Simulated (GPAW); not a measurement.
# A B chain with one bond drawn out by 1.4 Å: converging a transmission

Wanted: a convergence study of zero-bias transport through a B chain with one bond drawn out by 1.4 Å, with run times.

Program: GPAW 26.7.0. Level of theory: GPAW LCAO, PAW setups; Landauer transmission from Green's functions with principal layers (ASE), zero bias. Results are calculated unless marked as measured.

This is a report of a sequence of runs, with most program output left out.

## (1) Starting point

The cell holds 12 atoms: 12 B. Its edges and angles: a = 9.000 Å, b = 9.000 Å, c = 20.000 Å, α = 90.0°, β = 90.0°, γ = 90.0°. Regions: left lead, 6 atoms (6 B); right lead, 6 atoms (6 B). Vacuum lies along a and b. The structure is stacked along c, and the current runs across the ab planes.

## (2) The reference run

All settings start at ordinary values; they are then varied in turn, with meshes following the cell where its length changes.

Input file run.py:

```python
import json
import numpy as np
from ase import Atoms
from ase.transport.calculators import TransportCalculator
from gpaw import GPAW, FermiDirac
from gpaw.lcao.tools import get_lcao_hamiltonian
from scipy.linalg import eigh

# The junction with lead layers at both ends, along the third cell vector
device = Atoms(
    ['B', 'B', 'B', 'B', 'B', 'B', 'B', 'B', 'B', 'B', 'B', 'B'],
    positions=[
        [4.50000, 4.50000, 0.77500],
        [4.50000, 4.50000, 2.32500],
        [4.50000, 4.50000, 3.87500],
        [4.50000, 4.50000, 5.42500],
        [4.50000, 4.50000, 6.97500],
        [4.50000, 4.50000, 8.52500],
        [4.50000, 4.50000, 11.47500],
        [4.50000, 4.50000, 13.02500],
        [4.50000, 4.50000, 14.57500],
        [4.50000, 4.50000, 16.12500],
        [4.50000, 4.50000, 17.67500],
        [4.50000, 4.50000, 19.22500]],
    cell=[[9.0, 0.0, 0.0], [0.0, 9.0, 0.0], [0.0, 0.0, 20.0]],
    pbc=True)

# One principal layer of the lead: the first 4 atoms of the device
lead = Atoms(
    ['B', 'B', 'B', 'B'],
    positions=[
        [4.50000, 4.50000, 0.77500],
        [4.50000, 4.50000, 2.32500],
        [4.50000, 4.50000, 3.87500],
        [4.50000, 4.50000, 5.42500]],
    cell=[[9.0, 0.0, 0.0], [0.0, 9.0, 0.0], [0.0, 0.0, 6.2]],
    pbc=True)

settings = dict(mode='lcao', basis='szp(dzp)', xc='LDA', h=0.2,
                occupations=FermiDirac(0.1), maxiter=250,
                mixer=dict(beta=0.1, nmaxold=8, weight=100.0),
                convergence=dict(density=0.0001))
energies = np.arange(-2, 2 + 1e-9, 0.05)
eta = 0.0001
n1, n2 = 1, 1
# k and -k transmit alike, so half of the mesh across the current serves
mesh = [(i, j) for i in range(n1) for j in range(n2) if (i, j) <= (-i % n1, -j % n2)]
weights = np.array([1 if (i, j) == (-i % n1, -j % n2) else 2 for i, j in mesh]) / (n1 * n2)

# [... helper functions left out ...]
fermi_lead = ground_state(lead, (1, 1, 18), 'lead.txt')
fermi_device = ground_state(device, (1, 1, 4), 'device.txt')
# [... loop over the mesh left out, but for ...]
        # Shift the lead onto the potential of the device's first layer
        shift = ((H[:, 0, 0] - H0[:, 0, 0]) / S0[0, 0]).real.mean()
# [...]
kT = 8.617333e-5 * 200
bias = [0.1, 0.2, 0.5, 1.0, 1.5, 2.0]
# [... integrals and printing left out ...]
```

The run is started by

```bash
OMP_NUM_THREADS=1 OPENBLAS_NUM_THREADS=1 python run.py
```

Elapsed: 22 s, on 1 thread of AMD EPYC 7R43, shared host; peak memory 0.64 GiB.

This step gave:

```yaml
conductance: 0.2806 G₀
thermopower: 4.674 μV/K
largest_coupling_past_the_next_principal_layer: 9.57e-5 eV
largest_misfit_of_the_first_principal_layer: 0.1444 eV
shift_that_aligns_the_lead: 0.04664 eV
basis_functions_of_the_junction: 108
basis_functions_of_a_principal_layer: 36
transmission_at_the_fermi_level_one_spin: 0.2819
```

One spin. Transmission, zone mean against energy, zero at the Fermi level:

energy (eV), transmission, zone mean and a bar:
```
    -2.00      0.000 
    -1.90      0.000 
    -1.80      0.000 
    -1.70      0.000 
    -1.55      0.000 
    -1.45      0.000 
    -1.35      0.000 
    -1.25      0.000 
    -1.15      0.000 
    -1.05      0.000 
    -0.90      0.000 
    -0.80      0.000 
    -0.75      0.234 ########################
    -0.70      0.065 #######
    -0.60      0.060 ######
    -0.50      0.089 #########
    -0.40      0.143 ##############
    -0.25      0.248 #########################
    -0.15      0.292 #############################
    -0.10      0.298 ##############################
    -0.05      0.294 ##############################
     0.00      0.282 ############################
     0.05      0.266 ###########################
     0.15      0.229 #######################
     0.25      0.196 ####################
     0.40      0.159 ################
     0.50      0.143 ##############
     0.60      0.132 #############
     0.70      0.124 #############
     0.80      0.120 ############
     0.90      0.118 ############
     1.05      0.117 ############
     1.15      0.118 ############
     1.25      0.119 ############
     1.35      0.121 ############
     1.45      0.124 ############
     1.55      0.126 #############
     1.70      0.130 #############
     1.80      0.132 #############
     1.90      0.134 ##############
     2.00      0.136 ##############
```

Not self-consistent under bias; the bias window is split evenly. Table of current through one cell, from the zero-bias transmission by bias:

```csv
bias (V),"current through one cell, from the zero-bias transmission (μA)"
0.100,2.17
0.200,4.30
0.500,10.1
1.000,16.5
1.500,20.4
2.000,22.9
```

Couplings past the next layer reach 9.6e-5 eV, small enough to drop; the matrix elements of the cell's first layer differ from the bulk lead's by up to 0.14 eV. That layer keeps its own values in the calculation, and only beyond it is the lead taken as perfect. The Fermi levels of lead and junction count from different zeros of potential, one for each periodic cell; with both set to zero, the small remaining shift is what aligns them. By hand: G = 0.2806 × 77.48 μS = 21.7 μS, a resistance of 46.0 kΩ; at 0.1 V a linear junction would pass 2.17 μA, and the integral over the bias window gives 2.17 μA. Mott's formula, S = -(π²/3)(k_B²T/e) d ln T/dE, has the prefactor 4.89 μV/K·eV at 200 K; T = 0.2935 at -0.05 eV and 0.2658 at 0.05 eV give a slope of -0.994 per eV and S = 4.86 μV/K, beside 4.67 μV/K from the thermal integral, which interpolates the same grid.

## (3) Periods in a principal layer

A principal layer must be long enough that orbitals couple only to the neighbouring layers.

Changes to run.py since step 2:

```diff
@@ -27,11 +27,9 @@
 
-# One principal layer of the lead: the first 4 atoms of the device
+# One principal layer of the lead: the first 2 atoms of the device
 lead = Atoms(
-    ['B', 'B', 'B', 'B'],
+    ['B', 'B'],
     positions=[
         [4.50000, 4.50000, 0.77500],
-        [4.50000, 4.50000, 2.32500],
-        [4.50000, 4.50000, 3.87500],
-        [4.50000, 4.50000, 5.42500]],
-    cell=[[9.0, 0.0, 0.0], [0.0, 9.0, 0.0], [0.0, 0.0, 6.2]],
+        [4.50000, 4.50000, 2.32500]],
+    cell=[[9.0, 0.0, 0.0], [0.0, 9.0, 0.0], [0.0, 0.0, 3.1]],
     pbc=True)
@@ -50,3 +48,3 @@
 # [... helper functions left out ...]
-fermi_lead = ground_state(lead, (1, 1, 18), 'lead.txt')
+fermi_lead = ground_state(lead, (1, 1, 36), 'lead.txt')
 fermi_device = ground_state(device, (1, 1, 4), 'device.txt')
```

It took 21 s on 1 thread; peak memory 0.62 GiB.

This step gave:

| Property | Result |
| --- | --- |
| conductance | 0.2826 G₀ |
| thermopower | 3.499 μV/K |
| largest coupling past the next principal layer | 0.4416 eV |
| largest misfit of the first principal layer | 0.1158 eV |
| basis functions of a principal layer | 18 |
| transmission at the Fermi level (one spin) | 0.2841 |

One spin. Table of transmission, zone mean by energy, zero at the Fermi level:

```csv
energy (eV),"transmission, zone mean"
-2.00,0
-1.85,0
-1.70,0
-1.60,0
-1.45,0
-1.30,0
-1.15,0
-1.05,0
-0.90,3.9e-12
-0.75,1.5e-6
-0.70,0.0896
-0.60,0.0611
-0.50,0.0851
-0.35,0.166
-0.20,0.263
-0.10,0.292
-0.05,0.292
0.00,0.284
0.05,0.271
0.20,0.221
0.35,0.178
0.50,0.150
0.60,0.137
0.75,0.124
0.90,0.117
1.05,0.114
1.15,0.113
1.30,0.112
1.45,0.113
1.60,0.115
1.70,0.116
1.85,0.119
2.00,0.123
```

Not self-consistent under bias; the bias window is split evenly. The current through one cell, from the zero-bias transmission by bias:

```csv
bias (V),"current through one cell, from the zero-bias transmission (μA)"
0.100,2.18
0.200,4.32
0.500,10.1
1.000,16.5
1.500,20.2
2.000,22.5
```

The conductance, 0.283 G₀, lies 0.7 % above that of the base run. Couplings past the next layer reach 0.44 eV, too large to drop without error; the matrix elements of the cell's first layer differ from the bulk lead's by up to 0.12 eV. That layer keeps its own values in the calculation, and only beyond it is the lead taken as perfect.

## (4) Periods in a principal layer

Changes to run.py since step 3:

```diff
@@ -27,9 +27,10 @@
 
-# One principal layer of the lead: the first 2 atoms of the device
+# One principal layer of the lead: the first 3 atoms of the device
 lead = Atoms(
-    ['B', 'B'],
+    ['B', 'B', 'B'],
     positions=[
         [4.50000, 4.50000, 0.77500],
-        [4.50000, 4.50000, 2.32500]],
-    cell=[[9.0, 0.0, 0.0], [0.0, 9.0, 0.0], [0.0, 0.0, 3.1]],
+        [4.50000, 4.50000, 2.32500],
+        [4.50000, 4.50000, 3.87500]],
+    cell=[[9.0, 0.0, 0.0], [0.0, 9.0, 0.0], [0.0, 0.0, 4.65]],
     pbc=True)
@@ -48,3 +49,3 @@
 # [... helper functions left out ...]
-fermi_lead = ground_state(lead, (1, 1, 36), 'lead.txt')
+fermi_lead = ground_state(lead, (1, 1, 24), 'lead.txt')
 fermi_device = ground_state(device, (1, 1, 4), 'device.txt')
```

It took 22 s on 1 thread; peak memory 0.63 GiB.

Numbers from this step:

| Item | Value |
| --- | --- |
| conductance | 0.2798 G₀ |
| thermopower | 4.689 μV/K |
| largest coupling past the next principal layer | 0.02832 eV |
| largest misfit of the first principal layer | 0.1444 eV |
| basis functions of a principal layer | 27 |
| transmission at the Fermi level (one spin) | 0.2811 |

One spin. The transmission, zone mean by energy, zero at the Fermi level:

energy (eV), transmission, zone mean and a bar:
```
    -2.00      0.000 
    -1.90      0.000 
    -1.80      0.000 
    -1.70      0.000 
    -1.55      0.000 
    -1.45      0.000 
    -1.35      0.000 
    -1.25      0.000 
    -1.15      0.000 
    -1.05      0.000 
    -0.90      0.000 
    -0.80      0.000 
    -0.75      0.246 #########################
    -0.70      0.065 #######
    -0.60      0.060 ######
    -0.50      0.089 #########
    -0.40      0.143 ##############
    -0.25      0.248 #########################
    -0.15      0.291 #############################
    -0.10      0.297 ##############################
    -0.05      0.293 ##############################
     0.00      0.281 ############################
     0.05      0.265 ###########################
     0.15      0.228 #######################
     0.25      0.195 ####################
     0.40      0.159 ################
     0.50      0.143 ##############
     0.60      0.133 #############
     0.70      0.119 ############
     0.80      0.119 ############
     0.90      0.117 ############
     1.05      0.116 ############
     1.15      0.117 ############
     1.25      0.119 ############
     1.35      0.121 ############
     1.45      0.123 ############
     1.55      0.126 #############
     1.70      0.129 #############
     1.80      0.132 #############
     1.90      0.134 ##############
     2.00      0.136 ##############
```

Not self-consistent under bias; the bias window is split evenly. Table of current through one cell, from the zero-bias transmission by bias:

```csv
bias (V),"current through one cell, from the zero-bias transmission (μA)"
0.100,2.16
0.200,4.29
0.500,10.1
1.000,16.4
1.500,20.4
2.000,22.9
```

The conductance, 0.280 G₀, lies 0.3 % below that of the base run. Couplings past the next layer reach 0.028 eV, too large to drop without error; the matrix elements of the cell's first layer differ from the bulk lead's by up to 0.14 eV. That layer keeps its own values in the calculation, and only beyond it is the lead taken as perfect.

## (5) Periods in a principal layer

Changes to run.py since step 4:

```diff
@@ -27,5 +27,5 @@
 
-# One principal layer of the lead: the first 3 atoms of the device
+# One principal layer of the lead: the first 5 atoms of the device
 lead = Atoms(
-    ['B', 'B', 'B'],
+    ['B', 'B', 'B', 'B', 'B'],
     positions=[
@@ -33,4 +33,6 @@
         [4.50000, 4.50000, 2.32500],
-        [4.50000, 4.50000, 3.87500]],
-    cell=[[9.0, 0.0, 0.0], [0.0, 9.0, 0.0], [0.0, 0.0, 4.65]],
+        [4.50000, 4.50000, 3.87500],
+        [4.50000, 4.50000, 5.42500],
+        [4.50000, 4.50000, 6.97500]],
+    cell=[[9.0, 0.0, 0.0], [0.0, 9.0, 0.0], [0.0, 0.0, 7.75]],
     pbc=True)
@@ -49,3 +51,3 @@
 # [... helper functions left out ...]
-fermi_lead = ground_state(lead, (1, 1, 24), 'lead.txt')
+fermi_lead = ground_state(lead, (1, 1, 15), 'lead.txt')
 fermi_device = ground_state(device, (1, 1, 4), 'device.txt')
```

Run time: 23 s. Hardware: 1 thread; peak memory 0.65 GiB.

The conductance equals that of the base run to 0.2 %. Couplings past the next layer reach 2.1e-9 eV, small enough to drop; the matrix elements of the cell's first layer differ from the bulk lead's by up to 0.32 eV. That layer keeps its own values in the calculation, and only beyond it is the lead taken as perfect.

## (6) Convergence in the periods in a principal layer

The runs and the base run on one axis.

This step: convergence of the conductance (GPAW 26.7.0).

The conductance by periods in a principal layer:

```csv
periods in a principal layer,conductance (G₀)
2.00,0.283
3.00,0.280
4.00,0.281
5.00,0.281
```

## (7) Grid spacing: h = 0.3

The real-space grid carries density and potential; a coarse one breaks translation symmetry along the lead and scatters electrons that should pass.

This step: GPAW LCAO, PAW setups; Landauer transmission from Green's functions with principal layers (ASE), zero bias (GPAW 26.7.0).

Changes to run.py since step 5:

```diff
@@ -27,5 +27,5 @@
 
-# One principal layer of the lead: the first 5 atoms of the device
+# One principal layer of the lead: the first 4 atoms of the device
 lead = Atoms(
-    ['B', 'B', 'B', 'B', 'B'],
+    ['B', 'B', 'B', 'B'],
     positions=[
@@ -34,8 +34,7 @@
         [4.50000, 4.50000, 3.87500],
-        [4.50000, 4.50000, 5.42500],
-        [4.50000, 4.50000, 6.97500]],
-    cell=[[9.0, 0.0, 0.0], [0.0, 9.0, 0.0], [0.0, 0.0, 7.75]],
+        [4.50000, 4.50000, 5.42500]],
+    cell=[[9.0, 0.0, 0.0], [0.0, 9.0, 0.0], [0.0, 0.0, 6.2]],
     pbc=True)
 
-settings = dict(mode='lcao', basis='szp(dzp)', xc='LDA', h=0.2,
+settings = dict(mode='lcao', basis='szp(dzp)', xc='LDA', h=0.3,
                 occupations=FermiDirac(0.1), maxiter=250,
@@ -51,3 +50,3 @@
 # [... helper functions left out ...]
-fermi_lead = ground_state(lead, (1, 1, 15), 'lead.txt')
+fermi_lead = ground_state(lead, (1, 1, 18), 'lead.txt')
 fermi_device = ground_state(device, (1, 1, 4), 'device.txt')
```

Run time: 11 s. Hardware: 1 thread; peak memory 0.26 GiB.

Numbers from this step:

| Property | Result |
| --- | --- |
| conductance | 0.2792 G₀ |
| thermopower | 4.713 μV/K |
| largest coupling past the next principal layer | 1.02e-4 eV |
| largest misfit of the first principal layer | 0.1453 eV |
| shift that aligns the lead | 0.04794 eV |
| basis functions of a principal layer | 36 |
| transmission at the Fermi level (one spin) | 0.2805 |

One spin. Table of transmission, zone mean by energy, zero at the Fermi level:

```csv
energy (eV),"transmission, zone mean"
-2.00,0
-1.85,0
-1.70,0
-1.60,0
-1.45,0
-1.30,0
-1.15,0
-1.05,0
-0.90,7.1e-12
-0.75,0.289
-0.60,0.0597
-0.50,0.0883
-0.35,0.177
-0.20,0.274
-0.10,0.297
-0.05,0.292
0.00,0.281
0.05,0.264
0.20,0.210
0.35,0.169
0.50,0.142
0.60,0.131
0.75,0.122
0.90,0.117
1.05,0.117
1.15,0.118
1.30,0.120
1.45,0.123
1.60,0.127
1.70,0.129
1.85,0.133
2.00,0.136
```

Not self-consistent under bias; the bias window is split evenly. Table of current through one cell, from the zero-bias transmission by bias:

```csv
bias (V),"current through one cell, from the zero-bias transmission (μA)"
0.100,2.16
0.200,4.28
0.500,10.1
1.000,16.4
1.500,20.4
2.000,22.9
```

The conductance, 0.279 G₀, lies 0.5 % below that of the base run.

## (8) Varying the grid spacing

Changes to run.py since step 7:

```diff
@@ -38,3 +38,3 @@
 
-settings = dict(mode='lcao', basis='szp(dzp)', xc='LDA', h=0.3,
+settings = dict(mode='lcao', basis='szp(dzp)', xc='LDA', h=0.26,
                 occupations=FermiDirac(0.1), maxiter=250,
```

The job ended after 15 s (1 thread; peak memory 0.38 GiB).

Numbers from this step:

* conductance: 0.2804 G₀
* thermopower: 4.681 μV/K
* largest coupling past the next principal layer: 9.47e-5 eV
* largest misfit of the first principal layer: 0.1446 eV
* shift that aligns the lead: 0.04699 eV
* transmission at the Fermi level (one spin): 0.2817

One spin. The transmission, zone mean by energy, zero at the Fermi level:

```csv
energy (eV),"transmission, zone mean"
-2.00,0
-1.85,0
-1.70,0
-1.60,0
-1.45,0
-1.30,0
-1.15,0
-1.05,0
-0.90,7.8e-12
-0.75,0.228
-0.60,0.0602
-0.50,0.0890
-0.35,0.177
-0.20,0.275
-0.10,0.298
-0.05,0.293
0.00,0.282
0.05,0.266
0.20,0.211
0.35,0.169
0.50,0.143
0.60,0.132
0.75,0.122
0.90,0.118
1.05,0.117
1.15,0.118
1.30,0.120
1.45,0.124
1.60,0.127
1.70,0.130
1.85,0.133
2.00,0.136
```

Not self-consistent under bias; the bias window is split evenly. Current through one cell, from the zero-bias transmission against bias:

```csv
bias (V),"current through one cell, from the zero-bias transmission (μA)"
0.100,2.17
0.200,4.30
0.500,10.1
1.000,16.5
1.500,20.4
2.000,22.9
```

The conductance equals that of the base run to 0.2 %.

## (9) Varying the grid spacing

Changes to run.py since step 8:

```diff
@@ -38,3 +38,3 @@
 
-settings = dict(mode='lcao', basis='szp(dzp)', xc='LDA', h=0.26,
+settings = dict(mode='lcao', basis='szp(dzp)', xc='LDA', h=0.22,
                 occupations=FermiDirac(0.1), maxiter=250,
```

Run time: 17 s. Hardware: 1 thread; peak memory 0.51 GiB.

The conductance equals that of the base run to 0.2 %.

## (10) Grid spacing: h = 0.16

Changes to run.py since step 9:

```diff
@@ -38,3 +38,3 @@
 
-settings = dict(mode='lcao', basis='szp(dzp)', xc='LDA', h=0.22,
+settings = dict(mode='lcao', basis='szp(dzp)', xc='LDA', h=0.16,
                 occupations=FermiDirac(0.1), maxiter=250,
```

Elapsed: 44 s, on 1 thread; peak memory 1.1 GiB.

The conductance equals that of the base run to 0.2 %.

## (11) Grid spacing: h = 0.14

Changes to run.py since step 10:

```diff
@@ -38,3 +38,3 @@
 
-settings = dict(mode='lcao', basis='szp(dzp)', xc='LDA', h=0.16,
+settings = dict(mode='lcao', basis='szp(dzp)', xc='LDA', h=0.14,
                 occupations=FermiDirac(0.1), maxiter=250,
```

The job ended after 66 s (1 thread; peak memory 1.6 GiB).

One spin. The transmission, zone mean by energy, zero at the Fermi level:

```csv
energy (eV),"transmission, zone mean"
-2.000,0
-1.800,0
-1.600,0
-1.400,0
-1.200,0
-1.000,0
-0.800,5.2e-9
-0.750,0.234
-0.600,0.0601
-0.400,0.142
-0.200,0.275
-0.100,0.298
0.000,0.282
0.200,0.212
0.400,0.159
0.600,0.132
0.800,0.120
1.000,0.117
1.200,0.118
1.400,0.122
1.600,0.127
1.800,0.132
2.000,0.136
```

The conductance equals that of the base run to 0.2 %.

## (12) Convergence in the grid spacing

This step: convergence of the conductance (GPAW 26.7.0).

Table of conductance by grid spacing:

```csv
grid spacing (Å),conductance (G₀)
0.1400,0.281
0.1600,0.281
0.2000,0.281
0.2200,0.281
0.2600,0.280
0.3000,0.279
```

(Continued in part 2 of 2.)

[Logs are printed without paths, hosts, clocks, repeated set-up lines and the standing remarks that a program may print on its own settings, such as how far it seeks lower states.]

[Hosts, paths, dates, database ids (printed as entryN), source tags and the programs' standing remarks are cut or masked in the printed files.]
